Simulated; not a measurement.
# Simulated STM of Au(111)-c(4x2)-As, fcc site, part 2 of 3

Aim: Tersoff-Hamann images and vacuum spectra of Au(111)-c(4x2)-As, fcc site.

Plane-wave DFT, LDA, built-in PAW (the session's first sound run).

So far, work function, upper face (eV): step 2 (relaxation) 5.12.

**3. Band densities for the images**

This step: plane-wave DFT, LDA, built-in PAW; Tersoff-Hamann images.

In the Tersoff-Hamann model the current follows the density of the states between the Fermi level and the bias, at the tip's place. That density is a faint tail, so the mesh is dense, empty bands are added and converged tightly, and narrow windows give the spectrum.

input.yaml

```yaml
crystal:
  lattice:
    - [5.7699913345, 0.0, 0.0]
    - [0.0, 4.9969590753, 0.0]
    - [0.0, 0.0, 26.063815116]
  atoms:
    - { symbol: Au, position: [0.0, 0.0, 0.3261226326] }
    - { symbol: Au, position: [0.25, 0.5, 0.3261226326] }
    - { symbol: Au, position: [0.5, 0.0, 0.3261226326] }
    - { symbol: Au, position: [0.75, 0.5, 0.3261226326] }
    - { symbol: Au, position: [0.0, 0.66666667, 0.4165003876] }
    - { symbol: Au, position: [0.25, 0.16666667, 0.4165003876] }
    - { symbol: Au, position: [0.5, 0.66666667, 0.4165003876] }
    - { symbol: Au, position: [0.75, 0.16666667, 0.4165003876] }
    - { symbol: Au, position: [0.0033186674, 0.3333884936, 0.5048902311] }
    - { symbol: Au, position: [0.25, 0.8363059817, 0.5049948226] }
    - { symbol: Au, position: [0.4966813326, 0.3333884936, 0.5048902311] }
    - { symbol: Au, position: [0.75, 0.8317750086, 0.5047474386] }
    - { symbol: Au, position: [-0.0160560988, -0.0093585958, 0.5949577511] }
    - { symbol: Au, position: [0.25, 0.5317689645, 0.5962072892] }
    - { symbol: Au, position: [0.5160560988, -0.0093585958, 0.5949577511] }
    - { symbol: Au, position: [0.75, 0.4861668658, 0.5927262726] }
    - { symbol: As, position: [0.25, 0.1696508767, 0.6588854158] }
kpoints:
  mp_grid: { grid: [10, 12, 1] }
hamiltonian:
  xc: lda
scf:
  occupations: { method: fermi_dirac, width: 0.05 }
  convergence: { dr2_threshold: 1.0e-09 }
  n_extra_bands: 33
efield:
  axis: 3
  dipole_correction: true
  ramp_position: 0.97
  ramp_width: 0.06
output:
  band_densities:
    - { e_range: [-0.05, 0] }
    - { e_range: [-0.4, 0] }
    - { e_range: [-1.2, 0] }
    - { e_range: [0, 0.05] }
    - { e_range: [0, 0.4] }
    - { e_range: [0, 1.2] }
    - { e_range: [-2.0, -1.8] }
    - { e_range: [-1.8, -1.6] }
    - { e_range: [-1.6, -1.4] }
    - { e_range: [-1.4, -1.2] }
    - { e_range: [-1.2, -1.0] }
    - { e_range: [-1.0, -0.8] }
    - { e_range: [-0.8, -0.6] }
    - { e_range: [-0.6, -0.4] }
    - { e_range: [-0.4, -0.2] }
    - { e_range: [-0.2, 0.0] }
    - { e_range: [0.0, 0.2] }
    - { e_range: [0.2, 0.4] }
    - { e_range: [0.4, 0.6] }
    - { e_range: [0.6, 0.8] }
    - { e_range: [0.8, 1.0] }
    - { e_range: [1.0, 1.2] }
    - { e_range: [1.2, 1.4] }
    - { e_range: [1.4, 1.6] }
    - { e_range: [1.6, 1.8] }
    - { e_range: [1.8, 2.0] }
  band_residual_tolerance: 0.0001
  dos: { projected: true, e_range: [-5, 4] }
  write_potential: true
  write_density: true
  volumetric_format: npy
```

Launch:

```console
$ dft run input.yaml --threads 4 --pin off --max-ram 12288MiB --backend cpu --events-out ev --progress --plain --runs-dir out
```

Numbers of over 12 decimals in the logs are rounded to 6 here.

The log of the run:

```text
[...]
Crystal: 17 atoms, lattice volume = 751.483 Å³
Basis set: ecut = 420 eV, 14697 PW (Γ)
Bands: 193, of which v1, the nominal top of the filled ones, is band 160 counted from 1 (159 counted from 0)
Symmetry: 2 space group operations
[...]
k-points: 42 of 120 (time reversal used)
[...]
SCF iter   1: F=—  HF=-210609.094868 eV  |F-HF|=—  |Δ(HF+E_count)|=         —  Δρ=5.74e-3  dr2=9.47e-1  ethr=1.77e-3  p=0.003 e·Å  D=7.46e-4 V/Å  ΔV_dip=-0.02 eV  dr2_dipole=1.90e-1  V_vac-E_F(+/−)=5.07/5.08 eV  ⟨swp⟩=8.4  Hψ=36085  notcnv=0  defer=503
[...]
SCF iter  11: F=-210609.011325 eV  HF=-210609.011325 eV  |F-HF|=6.11e-10  |Δ(HF+E_count)|=   1.63e-9  Δρ=1.27e-7  dr2=9.06e-11  ethr=1.00e-12  p=0.071 e·Å  D=1.72e-2 V/Å  ΔV_dip=-0.45 eV  dr2_dipole=1.62e-12  V_vac-E_F(+/−)=5.15/5.59 eV  ⟨swp⟩=5.1  Hψ=21620  notcnv=0
SCF 1 converged in 11 iterations: F = -210609.011325 eV  dr2 = 9.06e-11
[...]
SCF converged after 11 iterations
Free energy (F): -210609.011325 eV
[...]
Internal energy: -210608.969128 eV  (E = F + TS)
E sigma→0 (E₀):  -210608.990226 eV
Entropy (-TS):   -0.042197 eV (-2.482 meV/atom)
Fermi energy:    4.330683 eV
Dipole field:    D = 0.017162 V/Å  (p = 0.071275 e·Å, saw-weighted, corrected)
Work function:   Φ+ = 5.1475 eV   Φ− = 5.5949 eV
[...]
--- Band table (eV; the first three rows and the last of 42) ---
  k-point 0: bands = [... 156 lower, 4.0279, 4.3318, 4.3972, 4.5712, 4.7477, 5.0703, 5.2767, 5.3633, ... 29 higher]
  k-point 1: bands = [... 156 lower, 3.9796, 4.1691, 4.3272, 4.3942, 4.6355, 4.8059, 5.2583, 5.4728, ... 29 higher]
  k-point 2: bands = [... 156 lower, 3.7623, 3.9595, 4.1747, 4.3196, 4.5520, 4.9358, 5.2030, 5.6488, ... 29 higher]
  k-point 41: bands = [... 156 lower, 2.6521, 2.6939, 3.2307, 3.3951, 3.7730, 3.8699, 4.9491, 5.0686, ... 29 higher]
--- Band densities, each state counted as filled ---
  window                                       electrons  max residual (eV)  cut levels
  e_range: [-0.05, 0]                           0.400000             2.0e-6           0
  e_range: [-0.4, 0]                            2.650000             2.2e-6           0
  e_range: [-1.2, 0]                            7.650000             2.2e-6           0
  e_range: [0, 0.05]                            0.183333             3.5e-6           0
  e_range: [0, 0.4]                             1.550000             3.4e-5           0
  e_range: [0, 1.2]                             6.416667             3.4e-5           0
  e_range: [-2, -1.8]                           7.566667             2.0e-6           0
  e_range: [-1.8, -1.6]                         4.433333             2.0e-6           0
  e_range: [-1.6, -1.4]                         1.566667             2.0e-6           0
  e_range: [-1.4, -1.2]                         1.083333             1.9e-6           0
  e_range: [-1.2, -1]                           1.400000             2.1e-6           0
  e_range: [-1, -0.8]                           1.083333             2.0e-6           0
  e_range: [-0.8, -0.6]                         1.000000             2.0e-6           0
  e_range: [-0.6, -0.4]                         1.516667             2.1e-6           0
  e_range: [-0.4, -0.2]                         1.266667             2.0e-6           0
  e_range: [-0.2, 0]                            1.383333             2.2e-6           0
  e_range: [0, 0.2]                             0.566667             2.5e-5           0
  e_range: [0.2, 0.4]                           0.983333             3.4e-5           0
  e_range: [0.4, 0.6]                           1.233333             3.4e-5           0
  e_range: [0.6, 0.8]                           1.600000             2.3e-5           0
  e_range: [0.8, 1]                             0.833333             1.8e-5           0
  e_range: [1, 1.2]                             1.200000             1.9e-5           0
  e_range: [1.2, 1.4]                           0.750000             2.1e-5           0
  e_range: [1.4, 1.6]                           1.366667             2.2e-5           0
  e_range: [1.6, 1.8]                           0.766667             2.0e-5           0
  e_range: [1.8, 2]                             1.383333             2.3e-5           0
```

Wall time 4.8 min (4 threads of Arm Neoverse V2, shared host); peak memory 7.1 GiB.

The column dr2 measures how far the density is from self-consistency, as an energy; F and HF (Harris–Foulkes) agree once it is small.

This step gave:

```
energy at zero smearing        : -210608.9902 eV
work function, upper face      : 5.148 eV
work function, lower face      : 5.595 eV
dipole along the normal        : 0.07127 e·Å
decay constant at -0.05 V      : 1.326 Å⁻¹
decay constant at -0.4 V       : 1.296 Å⁻¹
decay constant at -1.2 V       : 1.331 Å⁻¹
decay constant at +0.05 V      : 1.372 Å⁻¹
decay constant at +0.4 V       : 1.226 Å⁻¹
decay constant at +1.2 V       : 1.187 Å⁻¹
step between the vacuum levels : -0.4473 eV
```

Tip height over the top atom over a1 and a2. Constant current at the density 1.560e-05 e/Å^3, sample bias +0.4 V.

Ten even steps from '0' (1.82 Å) to '9' (3.47 Å):
```
67888888876543212345
66778887766542111245
56677777665432101234
45566666554321000123
34555555543210000012
34455555443210000012
44556665544321000123
45666766654321000123
56777777765432111234
67788888776543212345
77889998877653212356
78899999887654323456
78999999987754323457
88999999988764323467
88999999988764323467
88999999988764323467
78999999987654323456
78899999887654222456
```
Columns: a1 from 0 to 0.95; rows upwards: a2 from 0 to 0.944.

Tip height over the top atom over a1 and a2. Constant current at the density 3.905e-07 e/Å^3, sample bias +0.4 V.

Ten even steps from '_' (3.85 Å) to '@' (4.83 Å):
```
**##%%%%%%%%%%%%%%##**++==--::::::--==++
****####%%%%%%####****++==::::..::::==++
++****##########****++==--::......::--==
==++**************++==--::..______..::--
==++++**********++++==--::..______..::--
====++**********++====--::..______..::--
==++++**********++++==--::..______..::--
==++****######****++==--::....__....::--
++****##########****++==--::......::--==
**####%%%%%%%%%%####**++==--::::::--==++
**##%%%%%%%%%%%%%%##**++==----::----==++
##%%%%@@@@@@@@@@%%%%##**++==------==++**
##%%@@@@@@@@@@@@@@%%##**++==------==++**
##%%@@@@@@@@@@@@@@%%##**++====--====++**
##%%@@@@@@@@@@@@@@%%##**++====--====++**
##%%@@@@@@@@@@@@@@%%##**++==------==++**
##%%%%@@@@@@@@@@%%%%##**++==------==++**
####%%%%@@@@@@%%%%####**++==--::--==++**
```
Columns: a1 from 0 to 0.95; rows upwards: a2 from 0 to 0.944.

Tip height over the top atom over a1 and a2. Constant current at the density 6.347e-05 e/Å^3, sample bias -1.2 V.

Ten even steps from '0' (1.87 Å) to '9' (3.46 Å):
```
67888988876653222356
67788888776543212345
56677777665432111234
45666666654321101123
34556665543321000123
34455555443210000012
34555655543210000012
45566666554321000123
56677777665431101134
66778887766532111235
67888888876543212345
78889998887653222356
78899999887654323456
78999999987754333457
88999999988764333467
78999999987764333467
78999999987654333456
78899999887654323456
```
Columns: a1 from 0 to 0.95; rows upwards: a2 from 0 to 0.944.

Tip height over the top atom over a1 and a2. Constant current at the density 1.163e-06 e/Å^3, sample bias -1.2 V.

Ten even steps from '0' (3.82 Å) to '9' (4.83 Å):
```
67888988876654323456
67788888776543222345
56777777765432111234
45667776654432101234
45566666554321000123
44566666544321000123
45566666554321000123
45666666654321000123
56677777665432111234
66778887766542212245
67888888876543222345
77889998877654333456
78899999887654333456
78999999987654434456
78999999987765434567
78999999987765434567
78999999987654434456
78899999887654333456
```
Columns: a1 from 0 to 0.95; rows upwards: a2 from 0 to 0.944.

Density over a1 and a2. Constant height 4.5 Å over the top atom, sample bias +0.4 V.

Ten even steps from '0' (1.13 × 1e-7 e/Å³) to '9' (9.35 × 1e-7 e/Å³):
```
34566666543211000112
23455555432110000011
22344444322100000001
12233333221100000001
11223332211100000001
11223332211000000000
12223332221100000001
12333333321100000001
23344444332110000011
23455555432210000012
34566766543211000112
45678887654321101123
46789998764321111123
56789998765321111123
56789998765321111123
46789998764321111123
45788888754321111123
45677777654221000122
```
Columns: a1 from 0 to 0.95; rows upwards: a2 from 0 to 0.944.

Table of local density of states 4 A over the top atom by energy, zero at the Fermi level; values in e/(Å³ eV):

| energy (eV) | mean over the cell | over As (atom 17) | over Au (atom 13) |
| --- | --- | --- | --- |
| -1.90 | 1.2e-6 | 4.7e-6 | 1.4e-6 |
| -1.70 | 9.1e-7 | 3.3e-6 | 1.0e-6 |
| -1.50 | 8.1e-7 | 2.6e-6 | 9.0e-7 |
| -1.30 | 1.2e-6 | 3.6e-6 | 1.4e-6 |
| -1.10 | 2.4e-6 | 7.6e-6 | 2.9e-6 |
| -0.90 | 3.0e-6 | 1.0e-5 | 3.3e-6 |
| -0.70 | 2.1e-6 | 5.3e-6 | 2.6e-6 |
| -0.50 | 5.1e-6 | 1.6e-5 | 6.1e-6 |
| -0.30 | 5.5e-6 | 1.6e-5 | 6.4e-6 |
| -0.10 | 3.8e-6 | 9.8e-6 | 5.0e-6 |
| -0.03 | 2.9e-6 | 7.8e-6 | 4.0e-6 |
| 0.03 | 1.1e-6 | 2.1e-6 | 1.3e-6 |
| 0.10 | 1.7e-6 | 4.1e-6 | 1.8e-6 |
| 0.30 | 4.9e-6 | 1.4e-5 | 5.8e-6 |
| 0.50 | 9.7e-6 | 2.8e-5 | 1.1e-5 |
| 0.70 | 7.3e-6 | 2.1e-5 | 9.1e-6 |
| 0.90 | 2.4e-6 | 4.3e-6 | 3.2e-6 |
| 1.10 | 1.1e-5 | 2.5e-5 | 1.1e-5 |
| 1.30 | 7.7e-6 | 2.1e-5 | 8.3e-6 |
| 1.50 | 1.5e-5 | 3.7e-5 | 1.7e-5 |
| 1.70 | 5.0e-6 | 1.0e-5 | 6.6e-6 |
| 1.90 | 1.8e-5 | 4.5e-5 | 2.3e-5 |

States from 0 to 1.2 eV. Planar mean of the window's density against height over the top atom:

| height over the top atom (Å) | planar mean of the window's density (e/Å³) |
| --- | --- |
| 1.50 | 0.00265 |
| 1.75 | 0.00152 |
| 2.00 | 8.5e-4 |
| 2.25 | 4.7e-4 |
| 2.50 | 2.6e-4 |
| 2.75 | 1.4e-4 |
| 3.00 | 8.0e-5 |
| 3.25 | 4.4e-5 |
| 3.50 | 2.4e-5 |
| 3.75 | 1.3e-5 |
| 4.00 | 7.3e-6 |
| 4.25 | 4.0e-6 |
| 4.50 | 2.2e-6 |
| 4.75 | 1.2e-6 |
| 5.00 | 6.9e-7 |
| 5.25 | 3.9e-7 |
| 5.50 | 2.2e-7 |
| 5.75 | 1.2e-7 |
| 6.00 | 6.8e-8 |
| 6.25 | 3.8e-8 |
| 6.50 | 2.2e-8 |
| 6.75 | 1.2e-8 |
| 7.00 | 6.9e-9 |

Projected DOS per atom over height of the atomic layer and energy from the Fermi level. Layers: Au4 Au4 Au4 Au4 As from below.

Ten even steps from '0' (0.13 states/eV) to '9' (2.90 states/eV), each cell a mean:
```
00000
00000
00001
00000
00001
00001
00001
00002
00002
00002
00004
00003
00002
32110
99840
76651
95671
74661
85471
95471
89881
46781
```
Columns: height of the atomic layer (Å) from 8.5 to 17.2 (not evenly spaced); rows upwards: energy from the Fermi level (eV) from -4.97 to 3.92.

Band density in the cb plane at fractional x = 0.250, with atoms of Au and As within 0.2 Å of it.

Ten even steps from '0' (-0.96 × 1e-3 Å⁻³) to '9' (8.01 × 1e-3 Å⁻³), each cell a mean:
```
22211122211125532111111122211111111111111111
11111111111239732111111111111111111111111111
21111111111238622111111111111111111111111111
22211111111236421111111111111111111111111111
45311111111123221123332111111111111111111111
46311111111111111136752111111111111111111111
48511111111111111124673111111111111111111111
56311222211111111122221222111111111111111111
33212234321111111112112333211111111111111111
22222125321111111111123322321111111111111111
22222148421111111111112200332111111111111111
22222235311222221111112222432111111111111111
22222234322223432111111234321111111111111111
```
Columns run along c (16.0 Å, from fractional 0.32 to 0.93 of the cell), rows up along b (5.0 Å). Atoms in or near the plane, at fractional coordinates: Au at (0.33, 0.50), Au at (0.42, 0.17), Au at (0.50, 0.84), Au at (0.60, 0.53), As at (0.66, 0.17).

Band density in the cb plane at fractional x = 0.250, with atoms of Au and As within 0.2 Å of it.

Ten even steps from '0' (-0.91 × 1e-2 Å⁻³) to '9' (9.90 × 1e-2 Å⁻³), each cell a mean:
```
11111111111113321111111233211100000000000000
11111111111135531111111111111000000000000000
11111111111135421111111111110000000000000000
11111111111123211122221111000000000000000000
22111111111111111234542111000000000000000000
23211111111111111146763111110000000000000000
33210111111111111124893122111000000000000000
22111111111111111124431233211100000000000000
11111112111111111112223455321100000000000000
11111112211111111111123423421100000000000000
11111124321111111001112200331100000000000000
11111123211111111111112322431100000000000000
11111112111111211111112455421100000000000000
```
Columns run along c (16.0 Å, from fractional 0.32 to 0.93 of the cell), rows up along b (5.0 Å). Atoms in or near the plane, at fractional coordinates: Au at (0.33, 0.50), Au at (0.42, 0.17), Au at (0.50, 0.84), Au at (0.60, 0.53), As at (0.66, 0.17).

Band density in the cb plane at fractional x = 0.250, with atoms of Au and As within 0.2 Å of it.

Ten even steps from '0' (-0.03 Å⁻³) to '9' (0.22 Å⁻³), each cell a mean:
```
11111111111124322111112233221111111111111111
11111111111246642111111122111111111111111111
11111111111245532111111111111111111111111111
12111111111123321122321111111111111111111111
33211111111112211234642111111111111111111111
45311111111111111146863211111111111111111111
45321111111111111134993222111111111111111111
34211111111111111124532333211111111111111111
22111122211111111112223455421111111111111111
11111134321111111111123423532111111111111111
11111246431111111111123200442111111111111111
11111234321111111111123323542111111111111111
11111122211112211111122455532111111111111111
```
Columns run along c (16.0 Å, from fractional 0.32 to 0.93 of the cell), rows up along b (5.0 Å). Atoms in or near the plane, at fractional coordinates: Au at (0.33, 0.50), Au at (0.42, 0.17), Au at (0.50, 0.84), Au at (0.60, 0.53), As at (0.66, 0.17).

By hand: a state at energy E under a flat barrier decays with κ = 0.512 √(barrier in eV) Å⁻¹. For the window at +0.05 V the mean barrier is 5.15 − (+0.03) = 5.12 eV, so κ = 1.16 Å⁻¹ for states at the zone centre; the fit gives 1.37 Å⁻¹. It is larger, as for states with momentum along the surface, which decay faster.

Over the biases and setpoints the corrugation runs from 0.69 to 1.7 Å.

**4. Varying the input**

A run with a changed input: it repeats the earlier run that gave the images with kpoints.mp_grid.grid from [10, 12, 1] to [3, 3, 1]; its output block differs too.

input.yaml, the sections that differ from step 3:

```yaml
kpoints:
  mp_grid: { grid: [3, 3, 1] }
output:
  band_densities: [{ e_range: [-0.4, 0] }, { e_range: [0, 0.4] }]
  write_potential: true
  write_density: true
  volumetric_format: npy
# crystal, hamiltonian, scf, efield: as in step 3
```

The log of the run:

```text
[...]
Crystal: 17 atoms, lattice volume = 751.483 Å³
Basis set: ecut = 420 eV, 14697 PW (Γ)
Bands: 193, of which v1, the nominal top of the filled ones, is band 160 counted from 1 (159 counted from 0)
Symmetry: 2 space group operations
[...]
k-points: 4 of 9 (time reversal used)
[...]
SCF iter   1: F=—  HF=-210608.778255 eV  |F-HF|=—  |Δ(HF+E_count)|=         —  Δρ=5.97e-3  dr2=7.11e-1  ethr=1.77e-3  p=0.003 e·Å  D=7.46e-4 V/Å  ΔV_dip=-0.02 eV  dr2_dipole=3.64e-3  V_vac-E_F(+/−)=5.02/5.04 eV  ⟨swp⟩=8.0  Hψ=3370  notcnv=0  defer=47
[...]
SCF iter  12: F=-210608.694554 eV  HF=-210608.694554 eV  |F-HF|=4.66e-10  |Δ(HF+E_count)|=   2.91e-9  Δρ=1.42e-7  dr2=1.33e-10  ethr=1.00e-12  p=0.065 e·Å  D=1.57e-2 V/Å  ΔV_dip=-0.41 eV  dr2_dipole=2.06e-11  V_vac-E_F(+/−)=5.17/5.58 eV  ⟨swp⟩=17.0  Hψ=3181  notcnv=0
SCF 1 converged in 12 iterations: F = -210608.694554 eV  dr2 = 1.33e-10
[...]
SCF converged after 12 iterations
Free energy (F): -210608.694554 eV
[...]
Internal energy: -210608.632877 eV  (E = F + TS)
E sigma→0 (E₀):  -210608.663716 eV
Entropy (-TS):   -0.061677 eV (-3.628 meV/atom)
Fermi energy:    4.335285 eV
Dipole field:    D = 0.015654 V/Å  (p = 0.065009 e·Å, saw-weighted, corrected)
Work function:   Φ+ = 5.1733 eV   Φ− = 5.5813 eV
[...]
--- Band table (eV) ---
  k-point 0: bands = [... 156 lower, 4.0420, 4.3026, 4.3693, 4.5629, 4.7292, 5.0760, 5.2418, 5.3580, ... 29 higher]
  k-point 1: bands = [... 156 lower, 3.8242, 3.8635, 4.1009, 4.4078, 4.5212, 5.0080, 5.0429, 5.4290, ... 29 higher]
  k-point 2: bands = [... 156 lower, 3.8132, 4.2173, 4.7373, 5.4180, 5.7486, 5.9770, 6.3342, 6.4175, ... 29 higher]
  k-point 3: bands = [... 156 lower, 3.0641, 3.3034, 3.7694, 4.1472, 4.2540, 4.6355, 5.1234, 5.4290, ... 29 higher]
--- Band densities, each state counted as filled ---
  window                                       electrons  max residual (eV)  cut levels
  e_range: [-0.4, 0]                            3.111111             1.7e-6           0
  e_range: [0, 0.4]                             2.444444             1.1e-5           0
```

Elapsed: 27 s, on 4 threads; peak memory 2.5 GiB.

| quantity | this run | earlier run | difference |
| --- | --- | --- | --- |
| work function, upper face (eV) | 5.173 | 5.148 | 0.026 |
| work function, lower face (eV) | 5.581 | 5.595 | -0.014 |
| dipole along the normal (e·Å) | 0.06501 | 0.07127 | -0.0063 |
| decay constant at -0.4 V (Å⁻¹) | 1.314 | 1.296 | 0.018 |
| corrugation at -0.4 V, setpoint from 3 Å (Å) | 1.575 | 1.748 | -0.17 |
| decay constant at +0.4 V (Å⁻¹) | 1.252 | 1.226 | 0.026 |
| corrugation at +0.4 V, setpoint from 3 Å (Å) | 1.402 | 1.659 | -0.26 |

What moves beyond 0.01 in its unit (for the dipole 0.5 % and 5e-5 e·Å, for corrugations under 0.1 Å a tenth of their size): corrugation at +0.4 V, setpoint from 3 Å (-0.257 Å), dipole along the normal (-0.00627 e·Å), corrugation at -0.4 V, setpoint from 3 Å (-0.173 Å), decay constant at +0.4 V (+0.0261 Å⁻¹) and work function, upper face (+0.0257 eV), among others.

The change shows in the results, which are not taken further.

(Part 2 of 3 ends here.)

[Logs are printed without paths, hosts, clocks, repeated set-up lines and the standing remarks that a program may print on its own settings, such as how far it seeks lower states.]

[Hosts, paths, dates, database ids (printed as entryN), source tags and the programs' standing remarks are cut or masked in the printed files.]
